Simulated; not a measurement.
# TeMoS (2H monolayer): converging the G0W0 gap

How do accuracy and time trade against each other in G0W0 on TeMoS (2H monolayer)?

Main program and level: unnamed code; G0W0 on PBE, plane waves, PAW; PAW set soft_1.

## 1. Starting point

The cell holds 3 atoms: 1 Mo, 1 S and 1 Te. Its edges and angles: a = 3.327 Å, b = 3.327 Å, c = 30.000 Å, α = 90.0°, β = 90.0°, γ = 120.0°. Vacuum lies along c.

The structure was relaxed with PBE-D3(BJ). The runs that relaxed it are not among those shown. Spin-orbit coupling is left out unless a step names it. The Coulomb interaction is cut off across the vacuum.

## 2. 141 empty bands, screening to 36 eV

G0W0 replaces the xc potential by the self-energy, built once from these orbitals. Only a window of levels is corrected, while the sums run over the empty bands that the input names. This step takes PAW set soft_1 files.

The input, input.yaml:

```yaml
crystal:
  lattice:
    - [3.3267677371, 0.0, 0.0]
    - [-1.6633838686, 2.8810653728, 0.0]
    - [0.0, 0.0, 30.0]
  atoms:
    - { symbol: Mo, position: [0.3333333333, 0.6666666667, 0.5072025434] }
    - { symbol: S, position: [0.6666666667, 0.3333333333, 0.5565121321] }
    - { symbol: Te, position: [0.6666666667, 0.3333333333, 0.4434878679] }
  periodic: [true, true, false]
kpoints:
  mp_grid: { grid: [6, 6, 1] }
hamiltonian:
  xc: pbe
  pseudopotentials: { kind: paw, paw: { folder: soft_1 } }
scf:
  occupations: { method: fixed }
gw:
  n_empty_bands: 141
  ecut_chi: 36
  qp_bands: [v2, c2]
  qp_kpoints: band_edges
  screening: { model: contour_deformation }
```

Run with:

```bash
$ dft run input.yaml --threads 8 --pin off --max-ram 17510MiB --backend cpu --events-out ev --progress --plain --runs-dir out
```

Numbers of over 12 decimals in the logs are rounded to 6 here.

What it wrote:

```text
Engine: dft, aarch64-unknown-linux-gnu
Pseudopotentials: kind: paw
Pseudopotential: Mo, paw, valence charge 14, recommended cutoff 420 eV (normal), soft_1/Mo.paw
Pseudopotential: S, paw, valence charge 6, recommended cutoff 420 eV (normal), soft_1/S.paw
Pseudopotential: Te, paw, valence charge 16, recommended cutoff 420 eV (normal), soft_1/Te.paw
Functional definition: PBE
  parameter kappa = 0.804
  parameter beta = 0.066725
  exchange = pbe_x(kappa = kappa, mu = beta*pi^2/3)
  correlation = pbe_c(beta = beta)
Crystal: 3 atoms, lattice volume = 287.539 Å³
Basis set: ecut = 420 eV, 5705 PW (Γ)
Bands: 22, of which v1, the nominal top of the filled ones, is band 18 counted from 1 (17 counted from 0)
Symmetry: 6 space group operations
Space group: P3m1 (ITA 156), of the structure as read, at distance tolerance 6.6e-5 Å
k-points: 7 of 36 (time reversal used)
Non-local potential: Mo, projectors of the file, l = 0: 3, l = 1: 2, l = 2: 2, l = 3: 1
Non-local potential: S, projectors of the file, l = 0: 2, l = 1: 2, l = 2: 1
Non-local potential: Te, projectors of the file, l = 0: 2, l = 1: 2, l = 2: 2, l = 3: 1
PAW form: soft (Blöchl's): semilocal exchange-correlation on the pseudo side does not see the compensation charge
PAW one-centre angular grid: Mo, 590 points (default); XC on 64 Gauss nodes
PAW one-centre angular grid: S, 110 points (default); XC on 64 Gauss nodes
PAW one-centre angular grid: Te, 590 points (default); XC on 64 Gauss nodes
Initial density: superposition of atomic densities (neutral atoms: chi_scale 0, normalization atom)
Initial wavefunctions: pseudopotential atomic-orbital guess
Functional: x = pbe(κ = 0.804, μ = 0.219515), c = pbe(β = 0.066725)
SCF iter   1: F=—  HF=-12840.834039 eV  |F-HF|=—  |Δ(HF+E_count)|=         —  Δρ=3.16e-2  dr2=5.44e0  ethr=3.10e-3  ⟨swp⟩=7.9  Hψ=953  notcnv=0  defer=13
preconditioner: auto → Resta (q_TF=auto, 1.930 Å⁻¹)  ε∞=2.3  [insulator: Δε(μ)=1.600 eV  Ē_g=8.053 eV  n_scr=18 (ndim 8)  ℏωp=9.3 eV  f_vac=0.747  ε∞_Penn≈2.3  vacuum switching on, ρ_ref=4.7e-3 e/Å³]
SCF iter   2: F=—  HF=-12840.412011 eV  |F-HF|=—  |Δ(HF+E_count)|=   4.22e-1  Δρ=2.22e-2  dr2=6.89e0  ethr=3.10e-3  ⟨swp⟩=5.1  Hψ=489  notcnv=0  defer=13
SCF iter   3: F=—  HF=-12839.750716 eV  |F-HF|=—  |Δ(HF+E_count)|=   6.61e-1  Δρ=9.23e-3  dr2=5.11e-1  ethr=3.10e-3  ⟨swp⟩=4.9  Hψ=377  notcnv=0  defer=13
SCF iter   4: F=—  HF=-12839.721688 eV  |F-HF|=—  |Δ(HF+E_count)|=   2.90e-2  Δρ=6.17e-3  dr2=4.09e-1  ethr=1.42e-3  ⟨swp⟩=3.7  Hψ=283  notcnv=0  defer=13
SCF iter   5: F=—  HF=-12839.683174 eV  |F-HF|=—  |Δ(HF+E_count)|=   3.85e-2  Δρ=2.17e-3  dr2=9.12e-3  ethr=1.14e-3  ⟨swp⟩=2.9  Hψ=198  notcnv=0  defer=13
SCF iter   6: F=—  HF=-12839.688351 eV  |F-HF|=—  |Δ(HF+E_count)|=   5.18e-3  Δρ=1.26e-3  dr2=6.76e-3  ethr=2.53e-5  ⟨swp⟩=3.7  Hψ=397  notcnv=0  defer=14
SCF iter   7: F=—  HF=-12839.687696 eV  |F-HF|=—  |Δ(HF+E_count)|=   6.56e-4  Δρ=7.64e-4  dr2=2.93e-3  ethr=1.88e-5  ⟨swp⟩=4.0  Hψ=329  notcnv=0  defer=14
SCF iter   8: F=—  HF=-12839.687213 eV  |F-HF|=—  |Δ(HF+E_count)|=   4.82e-4  Δρ=2.90e-4  dr2=4.21e-4  ethr=8.13e-6  ⟨swp⟩=2.6  Hψ=213  notcnv=0  defer=14
SCF iter   9: F=—  HF=-12839.687151 eV  |F-HF|=—  |Δ(HF+E_count)|=   6.22e-5  Δρ=6.11e-5  dr2=2.30e-5  ethr=1.17e-6  ⟨swp⟩=3.1  Hψ=270  notcnv=0  defer=14
SCF iter  10: F=—  HF=-12839.687146 eV  |F-HF|=—  |Δ(HF+E_count)|=   4.81e-6  Δρ=1.10e-5  dr2=5.65e-7  ethr=6.40e-8  ⟨swp⟩=3.1  Hψ=294  notcnv=0  defer=14
SCF iter  11: F=-12839.687146 eV  HF=-12839.687146 eV  |F-HF|=3.91e-8  |Δ(HF+E_count)|=   1.46e-8  Δρ=3.43e-6  dr2=4.88e-8  ethr=2.78e-10  ⟨swp⟩=13.6  Hψ=1070  notcnv=0
SCF 1 converged in 11 iterations: F = -12839.687146 eV  dr2 = 4.88e-8
  greatest PAW one-centre occupation: 0.999 electrons in one spin orbital (limit 2), on the Mo atom at site 0 (counted from 0), in its partial waves of l = 0
NSCF: frozen V_eff on 7 k-points
G₀W₀ screening: q 1/7
[... further progress lines ...]
SCF converged after 11 iterations
Free energy (F): -12839.687146 eV
Harris-Foulkes:  -12839.687146 eV  (|F-HF|=3.91e-8)
Internal energy: -12839.687146 eV  (E = F + TS)
E sigma→0 (E₀):  -12839.687146 eV
Fermi energy:    -5.164833 eV
--- Per-component energies (eV) ---
  E_band       = -973.709867
  E_kinetic    = 701.011550
  E_local      = -74984.180692  (includes V_loc(G=0)·N_el)
  E_nonlocal   = 249.825899
  E_hartree    = 37015.383990
  E_xc         = -387.704250
  E_vxc        = -404.548355  (∫ρ·V_xc dr)
  E_paw        = -8492.453882  (= ΣΔE_a)
  E_vpaw       = -566.590678  (= ΣTr[D̂ρ^β])
  E_aug_tail   = 0.000137  (compensation charges beyond the density's cutoff)
  E_ewald      = 33058.430103
  E_smearing   = -0.000000  (= −TS)
  E_closure    = -0.000000  (closes the sum)
  Σ components = -12839.687146   (vs F -12839.687146, Δ=0.00e0)
--- Band table (eV; the first three rows and the last of 7) ---
  k-point 0: bands = [... 14 lower, -7.7580, -6.0837, -6.0837, -5.1648, -2.5542, -2.5542, -1.4221, -1.4221]
  k-point 1: bands = [... 14 lower, -7.6785, -6.6324, -6.2975, -5.3850, -3.2156, -2.7008, -2.5838, -1.6843]
  k-point 2: bands = [... 14 lower, -7.9679, -7.1849, -6.0796, -5.9946, -3.7672, -3.2641, -2.1286, -1.4130]
  k-point 6: bands = [... 14 lower, -8.5797, -8.3231, -7.2640, -5.4850, -3.9720, -3.0127, -2.2488, -0.8916]
--- G₀W₀: contour deformation, 7 samples at zero and on the imaginary axis and 1 off it, 36 q-points, 141 empty bands' worth ---
  eigenvalues of the whole cell's RPA ε∞ on this k-mesh (on a slab, of 1 + 4πα/V) = 1.1845, 4.8663, 4.8663; static W/v taken at q = 0 is 0.416554
  gw.qp_kpoints: band_edges: 7 of 7 stored k-points solved, in 1 pass; an edge of the gap read off the rows below is read off those points alone
    ik  band        ε_KS         Σx   Σc(E_QP)       V_xc       Z   E_QP_lin       E_QP  E_QP is
     0    17     -6.0837   -19.9423     1.3720   -19.0678  0.7112    -5.5929    -5.5862  root
     0    18     -5.1648   -17.9824     1.2107   -17.0683  0.7119    -4.8704    -4.8682  root
     0    19     -2.5542   -13.8099    -3.5953   -18.3860  0.7028    -1.5226    -1.5734  root
     0    20     -2.5542   -13.8099    -3.5953   -18.3860  0.7028    -1.5226    -1.5734  root
     1    17     -6.2975   -19.5546     1.5114   -18.4768  0.7075    -5.8700    -5.8640  root
     1    18     -5.3850   -18.4997     1.4622   -17.3466  0.7098    -5.0783    -5.0758  root
     1    19     -3.2156   -12.8740    -3.2822   -17.0455  0.7243    -2.2844    -2.3263  root
     1    20     -2.7008   -13.4884    -3.7608   -18.2193  0.7089    -1.6856    -1.7307  root
     2    17     -6.0796   -18.3269     1.6967   -16.8942  0.6996    -5.8182    -5.8157  root
     2    18     -5.9946   -18.5959     1.5685   -17.3370  0.7207    -5.6877    -5.6850  root
     2    19     -3.7672   -13.6739    -3.4050   -18.0126  0.7168    -2.7906    -2.8336  root
     2    20     -3.2641   -14.8696    -3.4496   -19.3328  0.7073    -2.1933    -2.2506  root
     3    17     -5.9202   -17.6828     1.5674   -16.3130  0.7102    -5.7239    -5.7226  root
     3    18     -5.6932   -17.5518     1.6095   -16.1372  0.7338    -5.4994    -5.4983  root
     3    19     -3.4323   -16.3211    -3.7712   -21.2269  0.6980    -2.2178    -2.2978  root
     3    20     -3.3414   -14.2227    -3.8517   -19.0406  0.7009    -2.3196    -2.3752  root
     4    17     -6.7425   -17.7882     1.9086   -16.0183  0.7139    -6.6043    -6.6039  root
     4    18     -5.6081   -18.8133     1.5563   -17.5870  0.7116    -5.2812    -5.2782  root
     4    19     -3.9668   -13.5190    -3.0845   -17.5165  0.7247    -3.0187    -3.0538  root
     4    20     -3.2055   -14.3376    -3.6569   -18.9874  0.7068    -2.1545    -2.2126  root
     5    17     -7.0381   -18.1899     2.4696   -15.7934  0.7022    -6.9651    -6.9649  root
     5    18     -5.6244   -18.3845     1.1923   -17.5502  0.7125    -5.2698    -5.2664  root
     5    19     -3.7122   -14.3517    -3.3642   -18.6750  0.7114    -2.7076    -2.7530  root
     5    20     -3.1307   -15.6236    -3.9464   -20.6488  0.6943    -1.9742    -2.0519  root
     6    17     -7.2640   -18.9566     2.6087   -16.4870  0.6953    -7.1251    -7.1249  root
     6    18     -5.4850   -18.3485     0.7793   -17.9958  0.7126    -5.0626    -5.0584  root
     6    19     -3.9720   -15.6444    -3.3459   -20.0433  0.7060    -2.8618    -2.9189  root
     6    20     -3.0127   -13.4174    -3.5975   -17.9715  0.7151    -2.0082    -2.0562  root
```

Wall time 34 s (8 threads of Arm Neoverse N1, shared host); peak memory 1.8 GiB.

This step gave:

| Item | Value |
| --- | --- |
| bands summed | 159 |
| plane waves in the screening matrix | 155 |
| q-points in the mesh | 36 |
| G0W0 gap on the mesh | 1.814 eV |
| k of the valence top | 0, 0, 0 |
| k of the conduction bottom | 0.1667, 0.1667, 0 |
| starting gap on the mesh | 1.193 eV |
| Z at the valence top | 0.7119 |
| Z at the conduction bottom | 0.7247 |
| least direct G0W0 gap on the computed points | 2.139 eV |

The gap on the mesh goes from 1.19 eV to 1.81 eV, a correction of +0.62 eV. Between the two edge states, bare exchange in place of the xc potential would open the gap by 4.91 eV, and correlation takes back 4.30 eV.

## 3. 342 empty bands, screening to 65 eV

Bands and screening cutoff are moved together, since each hides the error of the other.

Changes to input.yaml since step 2:

```diff
@@ -17,5 +17,6 @@
   occupations: { method: fixed }
+  convergence: { dr2_threshold: 1.0e-10 }
 gw:
-  n_empty_bands: 141
-  ecut_chi: 36
+  n_empty_bands: 342
+  ecut_chi: 65.0
   qp_bands: [v2, c2]
```

What it wrote:

```text
[...]
Crystal: 3 atoms, lattice volume = 287.539 Å³
Basis set: ecut = 420 eV, 5705 PW (Γ)
Bands: 22, of which v1, the nominal top of the filled ones, is band 18 counted from 1 (17 counted from 0)
[... 1 set-up line as in the run before ...]
[...]
k-points: 7 of 36 (time reversal used)
[...]
SCF iter   1: F=—  HF=-12840.834039 eV  |F-HF|=—  |Δ(HF+E_count)|=         —  Δρ=3.16e-2  dr2=5.44e0  ethr=3.10e-3  ⟨swp⟩=7.9  Hψ=953  notcnv=0  defer=13
[...]
SCF iter  15: F=-12839.687146 eV  HF=-12839.687146 eV  |F-HF|=7.28e-11  |Δ(HF+E_count)|=  9.09e-12  Δρ=4.62e-8  dr2=5.00e-11  ethr=1.00e-12  ⟨swp⟩=2.3  Hψ=424  notcnv=0
SCF 1 converged in 15 iterations: F = -12839.687146 eV  dr2 = 5.00e-11
[...]
NSCF: frozen V_eff on 7 k-points
G₀W₀ screening: q 1/7
[... further progress lines ...]
SCF converged after 15 iterations
Free energy (F): -12839.687146 eV
[...]
Internal energy: -12839.687146 eV  (E = F + TS)
E sigma→0 (E₀):  -12839.687146 eV
Fermi energy:    -5.164679 eV
[...]
--- Band table (eV; the first three rows and the last of 7) ---
  k-point 0: bands = [... 14 lower, -7.7578, -6.0836, -6.0836, -5.1647, -2.5540, -2.5540, -1.4219, -1.4219]
  k-point 1: bands = [... 14 lower, -7.6784, -6.6322, -6.2974, -5.3848, -3.2155, -2.7007, -2.5836, -1.6841]
  k-point 2: bands = [... 14 lower, -7.9678, -7.1847, -6.0794, -5.9944, -3.7671, -3.2640, -2.1285, -1.4128]
  k-point 6: bands = [... 14 lower, -8.5796, -8.3229, -7.2639, -5.4848, -3.9718, -3.0125, -2.2486, -0.8915]
[...]
0    17     -6.0836   -19.9424     1.0259   -19.0679  0.7037    -5.9329    -5.9322  root
     0    18     -5.1647   -17.9824     0.9159   -17.0683  0.7044    -5.1629    -5.1629  root
     0    19     -2.5540   -13.8099    -3.9096   -18.3860  0.6938    -1.8671    -1.8876  root
     0    20     -2.5540   -13.8099    -3.9096   -18.3860  0.6938    -1.8671    -1.8876  root
     1    17     -6.2974   -19.5547     1.1751   -18.4769  0.7001    -6.2006    -6.2002  root
     1    18     -5.3848   -18.4997     1.1603   -17.3466  0.7021    -5.3776    -5.3776  root
     1    19     -3.2155   -12.8740    -3.5925   -17.0455  0.7178    -2.6212    -2.6364  root
     1    20     -2.7007   -13.4884    -4.0626   -18.2193  0.7007    -2.0121    -2.0324  root
[...]
6    17     -7.2639   -18.9567     2.3264   -16.4870  0.6907    -7.4071    -7.4071  root
     6    18     -5.4848   -18.3487     0.4605   -17.9959  0.7058    -5.3774    -5.3771  root
     6    19     -3.9718   -15.6444    -3.6681   -20.0433  0.6977    -3.2203    -3.2411  root
     6    20     -3.0125   -13.4175    -3.8933   -17.9715  0.7081    -2.3321    -2.3518  root
```

The job ended after 2.5 min (8 threads; peak memory 4.6 GiB; 17 min of CPU time).

This step gave:

```yaml
bands_summed: 360
plane_waves_in_the_screening_matrix: 327
q_points_in_the_mesh: 36
g0w0_gap_on_the_mesh: 1.811 eV
k_of_the_valence_top: 0, 0, 0
k_of_the_conduction_bottom: 0.1667, 0.1667, 0
starting_gap_on_the_mesh: 1.193 eV
z_at_the_valence_top: 0.7044
z_at_the_conduction_bottom: 0.7182
least_direct_g0w0_gap_on_the_computed_points: 2.136 eV
```

Against the run with 6×6×1 mesh, 141 empty bands, screening to 36 eV, PAW set soft_1 files, the gap moves by −0.004 eV.

## 4. The runs together

Times are wall times on 8 threads of Arm Neoverse N1, shared host, good to a factor of about two.

```
 mesh           files            frequency  bands summed  cutoff (eV)  start (eV)  G0W0 (eV)     time  host memory (GiB)
6×6×1  PAW set soft_1  contour deformation           159           36       1.193      1.814     34 s                1.8
6×6×1  PAW set soft_1  contour deformation           360           65       1.193      1.811  2.5 min                4.6
```

The parts of the quasiparticle energy at the two band edges (eV; QP = start + Σx + Σc − Vxc):

```
      run               edge  start      Σx     Σc     Vxc     Z     QP
159 bands        valence top  -5.16  -17.98   1.21  -17.07  0.71  -4.87
159 bands  conduction bottom  -3.97  -13.52  -3.08  -17.52  0.72  -3.05
360 bands        valence top  -5.16  -17.98   0.92  -17.07  0.70  -5.16
360 bands  conduction bottom  -3.97  -13.52  -3.38  -17.52  0.72  -3.35
```

## 5. Outcome

| Property | Result |
| --- | --- |
| 159 bands, 36 eV | 1.814 eV |
| 360 bands, 65 eV | 1.811 eV |
| estimated limit in bands and cutoff | 1.81 eV |
| mesh and start | 6×6×1, PBE |

A line in one over the bands through the two rungs gives 1.81 eV, −0.003 eV from the top rung; with two points alone it is an unchecked estimate. The rungs stand 0.01 eV (159 bands) and 0.00 eV (360 bands) from it. From 159 to 360 bands the gap moves by −0.004 eV while the time grows 4.5-fold. Σc changes by −0.29 eV at the valence top and −0.30 eV at the conduction bottom, so the levels themselves move more than the gap between them. The mesh in the plane is coarse for a sheet; gap and any exciton binding can still move on denser ones. The many-body steps are scalar-relativistic: spin-orbit coupling is not in them.

[Paths, hosts, dates, memory and timing lines, banners, echoed tables and standing remarks are left out of the program output.]

[Logs are printed without paths, hosts, clocks, repeated set-up lines and the standing remarks that a program may print on its own settings, such as how far it seeks lower states.]

[Runs of the session that timed out or met a known fault of the program may be left out.]

[Cells called generated may have been cut or substituted from an entry of the Crystallography Open Database or the Materials Project.]

[Hosts, paths, dates, database ids (printed as entryN), source tags and the programs' standing remarks are cut or masked in the printed files.]
